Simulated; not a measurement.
# MgI2/MgI2/MgI2 (1T multilayer): the gap up the ladder of methods, part 2 of 2

What gap does each level of theory give for MgI2/MgI2/MgI2 (1T multilayer), and in what time?

Density functionals, hybrids and G0W0, plane waves, PAW. Known limits of the many-body steps: finite bands, screening cutoff and k mesh; no spin-orbit coupling in G0W0; screening cutoff under 40 eV in some runs.

So far. Step 3 (PBEsol+SOC on the 6×6×1 mesh): Over mesh and listed points the gap is 3.157 eV, from k = Γ to k = (0.450, 0.000, 0.000). The least direct gap found is 3.563 eV, at k = Γ. On the 6×6×1 mesh alone the same run gives 3.159 eV, so that mesh misses an edge of PBEsol+SOC: 3.159 − 3.157 = +0.002 eV. PBEsol+SOC against PBEsol: 3.157 − 3.522 = −0.365 eV, with the same mesh, set of files (read in its fully relativistic form for the spin-orbit run) and cutoff, and both edges at the same k points.

### Step 5. G0W0@PBEsol, 3×3×1 mesh, 958 empty bands, screening to 65 eV

G0W0 replaces the xc potential by a self-energy built once from the orbitals of the start. Levels are corrected in the window of bands that the input names, at points of the mesh.

This step: G0W0 on PBEsol, plane waves, PAW.

Contents of input.yaml:

```yaml
crystal:
  lattice:
    - [4.0644261213, 0.0, 0.0]
    - [-2.0322130607, 3.5198962729, 0.0]
    - [0.0, 0.0, 56.3]
  atoms:
    - { symbol: Mg, position: [0.0, 0.0, 0.382909223] }
    - { symbol: I, position: [0.3333333333, 0.6666666667, 0.4126344329] }
    - { symbol: I, position: [0.6666666667, 0.3333333333, 0.353086337] }
    - { symbol: Mg, position: [0.0, 0.0, 0.5] }
    - { symbol: I, position: [0.3333333333, 0.6666666667, 0.529656944] }
    - { symbol: I, position: [0.6666666667, 0.3333333333, 0.470343056] }
    - { symbol: Mg, position: [0.0, 0.0, 0.617090777] }
    - { symbol: I, position: [0.3333333333, 0.6666666667, 0.646913663] }
    - { symbol: I, position: [0.6666666667, 0.3333333333, 0.5873655671] }
  periodic: [true, true, false]
kpoints:
  mp_grid: { grid: [3, 3, 1] }
hamiltonian:
  xc: pbesol
scf:
  occupations: { method: fixed }
  convergence: { dr2_threshold: 1.0e-10 }
gw:
  n_empty_bands: 958
  ecut_chi: 65.0
  qp_bands: [v3, c3]
  qp_kpoints: band_edges
  screening: { model: contour_deformation }
```

Launch:

```bash
$ dft run input.yaml --threads 8 --pin off --max-ram 17510MiB --backend cpu --events-out ev --progress --plain --runs-dir out
```

Numbers of over 12 decimals in the logs are rounded to 6 here.

Log:

```text
[...]
Crystal: 9 atoms, lattice volume = 805.448 Å³
Basis set: ecut = 420 eV, 15741 PW (Γ)
Bands: 80, of which v1, the nominal top of the filled ones, is band 66 counted from 1 (65 counted from 0)
Symmetry: 12 space group operations
[...]
k-points: 3 of 9
[...]
1    65     -6.6375   -17.6452     1.9530   -14.7903  0.7844    -7.5519    -7.5394  root
[...]
2    66     -6.8492   -17.2547     1.8948   -14.5578  0.7866    -7.6606    -7.6513  root
     2    67     -2.3673    -6.3800    -3.4570   -10.4595  0.8087    -1.7402    -1.7447  root
     2    68     -1.9311    -6.7612    -3.5132   -11.0180  0.8041    -1.1801    -1.1874  root
     2    69     -1.4289    -7.4534    -3.6918   -11.9827  0.7982    -0.5813    -0.5913  root
[key lines of the parts left out:]
SCF converged after 10 iterations
Free energy (F): -50338.866783 eV
Fermi energy:    -6.202309 eV
```

Wall time 4.6 min (8 threads of Arm Neoverse V1, shared host); peak memory 10 GiB.

This step gave:

| Property | Result |
| --- | --- |
| bands summed | 1024 |
| plane waves in the screening matrix | 993 |
| G0W0 gap over the corrected points | 5.296 eV |
| k of the valence top | 0, 0, 0 |
| k of the conduction bottom | 0.3333, 0.3333, 0 |
| starting gap on the mesh | 3.811 eV |
| Z at the valence top | 0.7886 |
| Z at the conduction bottom | 0.8087 |
| least direct G0W0 gap over the corrected points | 5.497 eV |

Over all 3 irreducible mesh points the G0W0 gap is 5.296 eV, from k = Γ to k = (0.333, 0.333, 0.000). The PBEsol gap of this run on the mesh is 3.811 eV. Other states bound it: the two that bound the G0W0 gap lie 3.835 eV apart in PBEsol, so state for state the correction is 5.296 − 3.835 = +1.461 eV, while gap against gap it is 5.296 − 3.811 = +1.485 eV.

### Step 6. Gap and time by level

Each gap is the least one over the points named; times are wall times on shared hosts, not benchmarks. A G0W0 time includes the run's own self-consistent start. Runs with listed points see these and the mesh alone, so an edge that moves elsewhere is missed. Rows marked * are further runs, not shown as steps, whose inputs differ from the G0W0 step on the same start in the columns given; solver thresholds can differ too.

```
       level   mesh       files, cutoff  bands summed, screening                         points  gap (eV)  valence top      conduction bottom  least direct gap (eV)     time
      PBEsol  6×6×1  soft_2 PAW, 420 eV                        -                  mesh and path     3.522            Γ  (0.450, 0.000, 0.000)                  3.925     13 s
  PBEsol+SOC  6×6×1  soft_2 PAW, 420 eV                        -         mesh and listed points     3.157            Γ  (0.450, 0.000, 0.000)                  3.563     96 s
       HSE06  3×3×1  soft_2 PAW, 420 eV                        -         mesh and listed points     4.548            Γ  (0.450, 0.000, 0.000)                  5.025  2.1 min
G0W0@PBEsol*  3×3×1  soft_2 PAW, 420 eV               461, 36 eV  all 3 irreducible mesh points     5.163            Γ  (0.333, 0.333, 0.000)                  5.309     56 s
 G0W0@PBEsol  3×3×1  soft_2 PAW, 420 eV              1024, 65 eV  all 3 irreducible mesh points     5.296            Γ  (0.333, 0.333, 0.000)                  5.497  4.6 min
```

### Step 7. What came out

| Item | Value |
| --- | --- |
| PBEsol, over mesh and path | 3.522 eV |
| PBEsol+SOC, over mesh and listed points | 3.157 eV |
| HSE06, over mesh and listed points | 4.548 eV |
| G0W0@PBEsol (1024 bands, 3×3×1), over all 3 irreducible mesh points | 5.296 eV |
| known limits | finite bands, screening cutoff and k mesh; no spin-orbit coupling in G0W0; screening cutoff under 40 eV in some runs |

**Reading.** The rows run from 3.157 eV (PBEsol+SOC) to 5.296 eV (G0W0@PBEsol (1024 bands, 3×3×1)). They differ in mesh, bands and screening cutoff of G0W0 and the points over which the gap was sought as well as in level, so only pairs that share these are like for like. PBEsol+SOC against PBEsol: 3.157 − 3.522 = −0.365 eV, with the same mesh, set of files (read in its fully relativistic form for the spin-orbit run) and cutoff, and both edges at the same k points. The spin-orbit run sees mesh and listed points alone, so its gap is an upper bound: the coupling can move an edge off these points, and the change over the zone, its sign included where it is small, is not known. G0W0@PBEsol (1024 bands, 3×3×1) moves the gap of its own start on the mesh by 5.296 − 3.811 = +1.485 eV, with other states at the edges (they lie 3.835 eV apart at the start). Over mesh and path, PBEsol puts the conduction bottom at k = (0.450, 0.000, 0.000), where no G0W0 correction was computed. The G0W0 gap over the whole zone is therefore not known from this run; at its settings it can only be equal to or under the 5.296 eV found, and no correction is carried over from another point. For the start itself the gap is 3.522 eV over mesh and path and 3.811 eV on the mesh of the G0W0 run, in runs that differ in mesh (6×6×1 and 3×3×1). What spin-orbit coupling does to the G0W0 levels was not computed, so no sum with the G0W0 gap is formed. For G0W0@PBEsol: from 461 bands and 36 eV to 1024 bands and 65 eV the gap moves by 5.296 − 5.163 = +0.133 eV; bands and screening cutoff rise together, so their parts are not told apart. Two runs can't test a law of convergence, so the limit is not known. The G0W0 runs are scalar-relativistic. No pair of G0W0 runs that differ in the mesh alone is shown (3×3×1 is a supercell whose nearest images lie 12 Å apart), so the error from the mesh is not known here. G0W0 is shown with one set of atomic data (soft_2 PAW), so the error from the files is not known here. A screening cutoff under 40 eV is crude: G0W0@PBEsol with 461 bands at 36 eV.

[Paths, hosts, dates, memory and timing lines, banners, echoed tables and standing remarks are left out of the program output.]

[Logs are printed without paths, hosts, clocks, repeated set-up lines and the standing remarks that a program may print on its own settings, such as how far it seeks lower states.]

[Runs of the session that timed out or met a known fault of the program may be left out.]

[Cells called generated may have been cut or substituted from an entry of the Crystallography Open Database or the Materials Project.]

[Hosts, paths, dates, database ids (printed as entryN), source tags and the programs' standing remarks are cut or masked in the printed files.]
